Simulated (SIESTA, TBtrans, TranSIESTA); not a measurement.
# Green-function transport: 7 atomic layers of Si(001) between CoSi2(001) leads (relaxed at zero bias, lead layers held), part 2 of 2

A study of how the conductance of 7 atomic layers of Si(001) between CoSi2(001) leads (relaxed at zero bias, lead layers held) changes with the level of theory. The current runs along the third cell vector; the first and last atoms are layers of the leads.

SIESTA 5.4.2, TranSIESTA 5.4.2 and TBtrans 5.4.2; PBE, numerical atomic orbitals (DZP), PseudoDojo norm-conserving files converted to PSML; other levels are named step by step (the session's first sound run).

So far, transmission at the Fermi level: step 5 (transmission at zero bias) 0.104. Also open channels of the lead: step 5 1.54.

## 7. Transmission at zero bias, case periodic cell

This step: PBE, numerical atomic orbitals (DZP), PseudoDojo norm-conserving files converted to PSML; Hamiltonian of the periodic cell between leads' self-energies (TBtrans 5.4.2).

File TBT.fdf:

```
TS.Voltage 0 eV
TBT.HS DEV.TSHS
%block TBT.k
  14 0 0 0.0
  0 14 0 0.0
  0 0 1 0.0
%endblock TBT.k
%block TBT.Contour.line
  from -0.62 eV to 0.62 eV
  delta 0.04 eV
  method mid-rule
%endblock TBT.Contour.line
TBT.T.Bulk true
TBT.DOS.Gf true
TBT.T.Eig 0
TBT.Elecs.Eta 0.0001 eV
%include DEV.fdf
```

Started as:

```console
$ OMP_NUM_THREADS=1 mpirun -n 4 tbtrans TBT.fdf > periodic.tbt0.out
```

Run time: 6.1 min. Hardware: 4 MPI ranks of Arm Neoverse V2, shared host; peak memory 0.3 GiB.

One spin. Transmission against energy, zero at the Fermi level:

energy (eV), transmission and a bar from the least value:
```
   -0.600      0.145 ##########################
   -0.560      0.158 ##############################
   -0.520      0.146 ###########################
   -0.480      0.147 ###########################
   -0.440      0.142 ##########################
   -0.400      0.115 ##################
   -0.360      0.101 ###############
   -0.320      0.096 #############
   -0.280      0.095 #############
   -0.240      0.095 #############
   -0.200      0.094 #############
   -0.160      0.095 #############
   -0.120      0.101 ##############
   -0.080      0.114 ##################
   -0.040      0.110 #################
    0.000      0.108 #################
    0.040      0.111 #################
    0.080      0.111 #################
    0.120      0.074 #######
    0.160      0.064 ####
    0.200      0.062 ####
    0.240      0.063 ####
    0.280      0.097 #############
    0.320      0.073 #######
    0.360      0.092 ############
    0.400      0.097 #############
    0.440      0.072 #######
    0.480      0.056 ##
    0.520      0.064 ####
    0.560      0.057 ##
    0.600      0.047
```

The conductance is 0.109 G0, 2.5 % over that of the case PBE, DZP. Per area that is a resistance of 0.0173 Ω µm², or 16.1 fΩ m² once the contact resistance of the lead's 1.539 channels (thermal mean) is taken off.

## 8. The junction at zero bias, case basis SZP, periodic cell

This step: PBE, numerical atomic orbitals (SZP), PseudoDojo norm-conserving files converted to PSML; periodic run of the junction (SIESTA 5.4.2).

Changed here: basis SZP, periodic cell. A smaller basis is cheaper as a rule and a larger one more complete; the conductance shows what that is worth. The electrode was run again at this level first.

File DEV.fdf:

```
SystemLabel DEV
NumberOfAtoms 45
NumberOfSpecies 2
%block ChemicalSpeciesLabel
  1 27 Co
  2 14 Si
%endblock ChemicalSpeciesLabel
LatticeConstant 1.0 Ang
%block LatticeVectors
  3.818377 0.000000 0.000000
  0.000000 3.818377 0.000000
  0.000000 0.000000 43.599500
%endblock LatticeVectors
AtomicCoordinatesFormat Ang
%block AtomicCoordinatesAndAtomicSpecies
  0.000000 0.000000 0.675000 1
  1.909188 0.000000 2.025000 2
  0.000000 1.909188 2.025000 2
  1.909188 1.909188 3.375000 1
  1.909188 0.000000 4.725000 2
  0.000000 1.909188 4.725000 2
  0.000000 0.000000 6.075000 1
  1.909188 0.000000 7.425000 2
  0.000000 1.909188 7.425000 2
  1.909188 1.909188 8.775000 1
  1.909188 0.000000 10.125000 2
  0.000000 1.909188 10.125000 2
  -0.000000 -0.000000 11.466255 1
  1.909188 -0.000000 12.738417 2
  0.000000 1.909188 12.767582 2
  1.909188 1.909188 14.146469 1
  1.909188 -0.000000 15.276255 2
  -0.000000 1.909188 15.506170 2
  -0.000000 -0.000001 17.033462 2
  1.909188 -0.000000 18.435185 2
  1.909188 1.909188 19.781462 2
  -0.000000 1.909188 21.123594 2
  -0.000000 -0.000001 22.466181 2
  1.909188 -0.000000 23.813214 2
  1.909188 1.909188 25.216988 2
  1.909188 0.000000 26.980542 2
  -0.000000 1.909189 26.745531 2
  -0.000000 -0.000000 28.109145 1
  1.909188 0.000000 29.526399 2
  -0.000000 1.909189 29.495550 2
  1.909189 1.909189 30.804067 1
  1.909188 -0.000000 32.172316 2
  -0.000000 1.909188 32.154388 2
  0.000000 0.000000 33.474500 1
  1.909188 0.000000 34.824500 2
  0.000000 1.909188 34.824500 2
  1.909188 1.909188 36.174500 1
  1.909188 0.000000 37.524500 2
  0.000000 1.909188 37.524500 2
  0.000000 0.000000 38.874500 1
  1.909188 0.000000 40.224500 2
  0.000000 1.909188 40.224500 2
  1.909188 1.909188 41.574500 1
  1.909188 0.000000 42.924500 2
  0.000000 1.909188 42.924500 2
%endblock AtomicCoordinatesAndAtomicSpecies
XC.Functional GGA
XC.Authors PBE
PAO.BasisSize SZP
PAO.EnergyShift 0.01 Ry
PAO.SplitNorm 0.15
Mesh.Cutoff 300 Ry
ElectronicTemperature 300 K
Spin non-polarized
MaxSCFIterations 200
SCF.MustConverge true
SCF.DM.Tolerance 0.0001
SCF.H.Tolerance 0.001 eV
SCF.Mixer.Method Pulay
SCF.Mixer.Weight 0.05
SCF.Mixer.History 10
WriteMullikenPop 1
%block kgrid.MonkhorstPack
  8 0 0 0.0
  0 8 0 0.0
  0 0 2 0.0
%endblock kgrid.MonkhorstPack
%block TS.Elecs
  Left
  Right
%endblock TS.Elecs
%block TS.Elec.Left
  HS ELEC.TSHS
  DM-init bulk
  chemical-potential Left
  semi-inf-direction -A3
  electrode-position 1
  bulk true
  Eta 0.0001 eV
  Out-of-core true
  tbt.Out-of-core false
%endblock TS.Elec.Left
%block TS.Elec.Right
  HS ELEC.TSHS
  DM-init bulk
  chemical-potential Right
  semi-inf-direction +A3
  electrode-position end -1
  bulk true
  Eta 0.0001 eV
  Out-of-core true
  tbt.Out-of-core false
%endblock TS.Elec.Right
%block TS.ChemPots
  Left
  Right
%endblock TS.ChemPots
%block TS.ChemPot.Left
  mu V/2
  contour.eq
    begin
      C-Left
      T-Left
    end
%endblock TS.ChemPot.Left
%block TS.Contour.C-Left
  part circle
  from -120.0 eV + V/2 to -10 kT + V/2
  points 40
  method g-legendre
%endblock TS.Contour.C-Left
%block TS.Contour.T-Left
  part tail
  from prev to inf
  points 10
  method g-fermi
%endblock TS.Contour.T-Left
%block TS.ChemPot.Right
  mu -V/2
  contour.eq
    begin
      C-Right
      T-Right
    end
%endblock TS.ChemPot.Right
%block TS.Contour.C-Right
  part circle
  from -120.0 eV - V/2 to -10 kT - V/2
  points 40
  method g-legendre
%endblock TS.Contour.C-Right
%block TS.Contour.T-Right
  part tail
  from prev to inf
  points 10
  method g-fermi
%endblock TS.Contour.T-Right
TS.Elecs.Neglect.Principal true
TS.Contours.Eq.Pole 2.5 eV
%block TS.Contours.nEq
  neq
%endblock TS.Contours.nEq
%block TS.Contour.nEq.neq
  part line
  from -|V|/2 - 5 kT to |V|/2 + 5 kT
  delta 0.02 eV
  method mid-rule
%endblock TS.Contour.nEq.neq
Diag.ParallelOverK true
SaveElectrostaticPotential true
DM.UseSaveDM true
SolutionMethod diagon
TS.HS.Save true
```

Started as:

```console
$ OMP_NUM_THREADS=1 mpirun -n 4 siesta DEV.fdf > szp.scf0.out
```

The job ended after 4.6 min (4 MPI ranks; peak memory 1.5 GiB).

Counted from each run's Fermi level, the end layer's on-site energies lie 0.018 eV from those of the bulk electrode, a small step on average. The largest force on an atom between the electrode layers is 0.44 eV/Å.

## 9. Transmission at zero bias, case basis SZP, periodic cell

This step: PBE, numerical atomic orbitals (SZP), PseudoDojo norm-conserving files converted to PSML; Hamiltonian of the periodic cell between leads' self-energies (TBtrans 5.4.2).

TBT.fdf is that of step 7.

Started as:

```console
$ OMP_NUM_THREADS=1 mpirun -n 4 tbtrans TBT.fdf > szp.tbt0.out
```

Run time: 2.1 min. Hardware: 4 MPI ranks; peak memory 0.25 GiB.

One spin. The transmission by energy, zero at the Fermi level:

energy (eV), transmission and a bar from the least value:
```
   -0.600      0.130 #############################
   -0.560      0.132 ##############################
   -0.520      0.124 ###########################
   -0.480      0.124 ###########################
   -0.440      0.131 #############################
   -0.400      0.100 ##################
   -0.360      0.089 ##############
   -0.320      0.083 ############
   -0.280      0.081 ############
   -0.240      0.082 ############
   -0.200      0.082 ############
   -0.160      0.088 ##############
   -0.120      0.091 ###############
   -0.080      0.101 ###################
   -0.040      0.100 ##################
    0.000      0.095 #################
    0.040      0.097 #################
    0.080      0.103 ####################
    0.120      0.075 ##########
    0.160      0.059 ####
    0.200      0.057 ###
    0.240      0.065 ######
    0.280      0.075 ##########
    0.320      0.076 ##########
    0.360      0.096 #################
    0.400      0.086 #############
    0.440      0.066 ######
    0.480      0.052 #
    0.520      0.049 
    0.560      0.049 
    0.600      0.057 ###
```

The conductance is 0.0969 G0, 8.8 % under that of the case PBE, DZP. Per area that is a resistance of 0.0194 Ω µm², or 18.2 fΩ m² once the contact resistance of the lead's 1.511 channels (thermal mean) is taken off.

## 10. Self-consistent junction, 0 V, case functional LDA, periodic cell

This step: LDA, numerical atomic orbitals (DZP), PseudoDojo norm-conserving files converted to PSML; periodic run of the junction (SIESTA 5.4.2).

Changed here: functional LDA, periodic cell. The functional moves the levels of the channel against the Fermi level. The electrode was run again at this level first.

DEV.fdf, as its differences from that of step 8:

```diff
@@ -61,5 +61,5 @@
 %endblock AtomicCoordinatesAndAtomicSpecies
-XC.Functional GGA
-XC.Authors PBE
-PAO.BasisSize SZP
+XC.Functional LDA
+XC.Authors PW92
+PAO.BasisSize DZP
 PAO.EnergyShift 0.01 Ry
```

Started as:

```console
$ OMP_NUM_THREADS=1 mpirun -n 4 siesta DEV.fdf > lda.scf0.out
```

Elapsed: 12 min, on 4 MPI ranks; peak memory 1.8 GiB.

Counted from each run's Fermi level, the end layer's on-site energies lie 0.018 eV from those of the bulk electrode, a small step on average. The largest force on an atom between the electrode layers is 0.44 eV/Å.

## 11. Transmission at zero bias, case functional LDA, periodic cell

This step: LDA, numerical atomic orbitals (DZP), PseudoDojo norm-conserving files converted to PSML; Hamiltonian of the periodic cell between leads' self-energies (TBtrans 5.4.2).

TBT.fdf is that of step 9.

Started as:

```console
$ OMP_NUM_THREADS=1 mpirun -n 4 tbtrans TBT.fdf > lda.tbt0.out
```

Run time: 5.9 min. Hardware: 4 MPI ranks; peak memory 0.3 GiB.

One spin. The transmission by energy, zero at the Fermi level:

```
energy (eV)  transmission
     -0.600         0.161
     -0.560         0.167
     -0.520         0.156
     -0.480         0.156
     -0.440         0.145
     -0.400         0.120
     -0.360         0.109
     -0.320         0.103
     -0.280         0.101
     -0.240         0.101
     -0.200         0.100
     -0.160        0.0997
     -0.120         0.106
     -0.080         0.119
     -0.040         0.118
      0.000         0.116
      0.040         0.120
      0.080         0.109
      0.120        0.0757
      0.160        0.0666
      0.200        0.0646
      0.240        0.0644
      0.280        0.0980
      0.320        0.0768
      0.360        0.0988
      0.400        0.0925
      0.440        0.0703
      0.480        0.0703
      0.520        0.0641
      0.560        0.0548
      0.600        0.0479
```

The conductance is 0.116 G0, 8.9 % over that of the case PBE, DZP. Per area that is a resistance of 0.0163 Ω µm², or 15.0 fΩ m² once the contact resistance of the lead's 1.551 channels (thermal mean) is taken off.

## 12. Self-consistent junction, 0 V (run 2)

This step: PBE, numerical atomic orbitals (DZP), PseudoDojo norm-conserving files converted to PSML; periodic run of the junction (SIESTA 5.4.2).

 The transverse mesh named in this case acts in the transmission step alone.

DEV.fdf, as its differences from that of step 10:

```diff
@@ -61,4 +61,4 @@
 %endblock AtomicCoordinatesAndAtomicSpecies
-XC.Functional LDA
-XC.Authors PW92
+XC.Functional GGA
+XC.Authors PBE
 PAO.BasisSize DZP
```

Started as:

```console
$ OMP_NUM_THREADS=1 mpirun -n 4 siesta DEV.fdf > dense.scf0.out
```

Elapsed: 12 min, on 4 MPI ranks; peak memory 1.8 GiB.

Counted from each run's Fermi level, the end layer's on-site energies lie 0.019 eV from those of the bulk electrode, a small step on average.

## 13. T(E) at 0 V

This step: PBE, numerical atomic orbitals (DZP), PseudoDojo norm-conserving files converted to PSML; Hamiltonian of the periodic cell between leads' self-energies (TBtrans 5.4.2).

TBT.fdf, as its differences from that of step 11:

```diff
@@ -3,4 +3,4 @@
 %block TBT.k
-  14 0 0 0.0
-  0 14 0 0.0
+  28 0 0 0.0
+  0 28 0 0.0
   0 0 1 0.0
```

Started as:

```console
$ OMP_NUM_THREADS=1 mpirun -n 4 tbtrans TBT.fdf > dense.tbt0.out
```

Wall time 24 min (4 MPI ranks); peak memory 0.31 GiB.

One spin. Transmission against energy, zero at the Fermi level:

energy (eV), transmission and a bar from the least value:
```
   -0.600      0.148 ##############################
   -0.560      0.146 #############################
   -0.480      0.131 #########################
   -0.440      0.121 ######################
   -0.360      0.115 #####################
   -0.320      0.115 #####################
   -0.240      0.105 ##################
   -0.200      0.100 ################
   -0.160      0.095 ###############
   -0.080      0.101 ################
   -0.040      0.100 ################
    0.000      0.097 ###############
    0.040      0.096 ###############
    0.080      0.101 ################
    0.160      0.077 ##########
    0.200      0.076 #########
    0.240      0.084 ###########
    0.280      0.089 #############
    0.320      0.073 ########
    0.360      0.068 #######
    0.440      0.056 ####
    0.480      0.052 ##
    0.560      0.047 #
    0.600      0.044
```

The conductance is 0.0976 G0, 8.1 % under that of the case PBE, DZP. Per area that is a resistance of 0.0193 Ω µm², or 18.0 fΩ m² once the contact resistance of the lead's 1.488 channels (thermal mean) is taken off.

## 14. Levels compared

This step: transmission of one junction over levels of basis, functional and code, with cost (SIESTA post-processed).

The levels are set side by side. They share one geometry, unless a row names other leads, so they differ by the settings that each row names.

Times from shared hosts. Ladder, by row:

```csv
level,program,"T at E_F, sum over listed spins",conductance (G0),r.m.s. of T(E) from the first row,"core-minutes, all zero-bias steps"
"PBE, DZP",TBtrans,0.1041,0.1063,0,142.9
periodic cell,TBtrans,0.1084,0.1089,0.003674,83.67
"basis SZP, periodic cell",TBtrans,0.0949,0.09686,0.01408,28.44
"functional LDA, periodic cell",TBtrans,0.1161,0.1157,0.006914,74.64
"periodic cell, transverse k mesh 28×28",TBtrans,0.097,0.09761,0.01346,147.5
```

1e-10 stands for smaller values and for energies where a level's lead has no channel. Table of transmission by energy, zero at the Fermi level:

```
energy (eV)  PBE, DZP  periodic cell  basis SZP, periodic cell  functional LDA, periodic cell  periodic cell, transverse k mesh …
     -0.600     0.150          0.145                     0.130                          0.161                               0.148
     -0.560     0.157          0.158                     0.132                          0.167                               0.146
     -0.520     0.147          0.146                     0.124                          0.156                               0.133
     -0.440     0.143          0.142                     0.131                          0.145                               0.121
     -0.400     0.116          0.115                    0.0997                          0.120                               0.112
     -0.360     0.104          0.101                    0.0886                          0.109                               0.115
     -0.320    0.0961         0.0961                    0.0829                          0.103                               0.115
     -0.280    0.0956         0.0949                    0.0813                          0.101                               0.108
     -0.200    0.0984         0.0937                    0.0819                          0.100                               0.100
     -0.160    0.0985         0.0946                    0.0877                         0.0997                              0.0947
     -0.120     0.102          0.101                    0.0907                          0.106                              0.0989
     -0.080     0.112          0.114                     0.101                          0.119                               0.101
     -0.040     0.107          0.110                     0.100                          0.118                              0.0995
      0.000     0.104          0.108                    0.0949                          0.116                              0.0970
      0.040     0.109          0.111                    0.0966                          0.120                              0.0961
      0.080     0.112          0.111                     0.103                          0.109                               0.101
      0.120    0.0753         0.0736                    0.0752                         0.0757                              0.0836
      0.160    0.0650         0.0637                    0.0587                         0.0666                              0.0771
      0.200    0.0631         0.0620                    0.0567                         0.0646                              0.0757
      0.280    0.0884         0.0969                    0.0754                         0.0980                              0.0893
      0.320    0.0687         0.0729                    0.0761                         0.0768                              0.0731
      0.360    0.0868         0.0923                    0.0962                         0.0988                              0.0683
      0.400    0.0991         0.0971                    0.0857                         0.0925                              0.0678
      0.440    0.0765         0.0716                    0.0658                         0.0703                              0.0561
      0.520    0.0735         0.0640                    0.0487                         0.0641                              0.0533
      0.560    0.0549         0.0566                    0.0495                         0.0548                              0.0470
      0.600    0.0464         0.0474                    0.0571                         0.0479                              0.0437
```

## 15. Results

```json
{
  "conductance, PBE, DZP": "0.106 G₀",
  "conductance, periodic cell": "0.109 G₀",
  "conductance, basis SZP, periodic cell": "0.0969 G₀",
  "conductance, functional LDA, periodic cell": "0.116 G₀",
  "conductance, periodic cell, transverse k mesh 28×28": "0.0976 G₀",
  "largest force component left on a free atom in the relaxation shown, at its settings": "0.0746 eV/Å"
}
```

What this shows: The conductance is 0.106 G0 by PBE, DZP and spans 0.0969 (basis SZP, periodic cell) to 0.116 G0 (functional LDA, periodic cell) over the 5 levels of the ladder counted here; side tests aren't counted. So the choice matters moderately. In the case PBE, DZP the junction passes 6.9 % of what the lead's channels allow. Among rungs that give a conductance the cost spans 28 to 148 core-minutes on shared hosts, where costs within about 30 % count as alike and the number of cycles enters too; among the ladder's rungs the cheapest within 10 % of the conductance by PBE, DZP is basis SZP, periodic cell, a match at the Fermi level that need not hold over the whole curve. T(E) is not on one transverse mesh throughout (14×14 and 28×28), so differences between cases hold the meshes' errors too. TranSIESTA warns that the electrodes have fewer than the 20 k-points along the current that it recommends. The first level has open boundaries; rungs on a periodic cell are best compared with each other, since against an open run the change of boundary enters too. The barrier is strained to the lead's lattice, with one termination and registry; semilocal functionals give it too small a gap. Of the session's 17 records, 4 are not shown: repeated electrode runs and relaxations, cycles of the same form as earlier ones, some side tests of settings, or summaries that rest on unsound runs.

[Logs are printed without paths, hosts, clocks, repeated set-up lines and the standing remarks that a program may print on its own settings, such as how far it seeks lower states.]

[Hosts, paths, dates, database ids (printed as entryN), source tags and the programs' standing remarks are cut or masked in the printed files.]
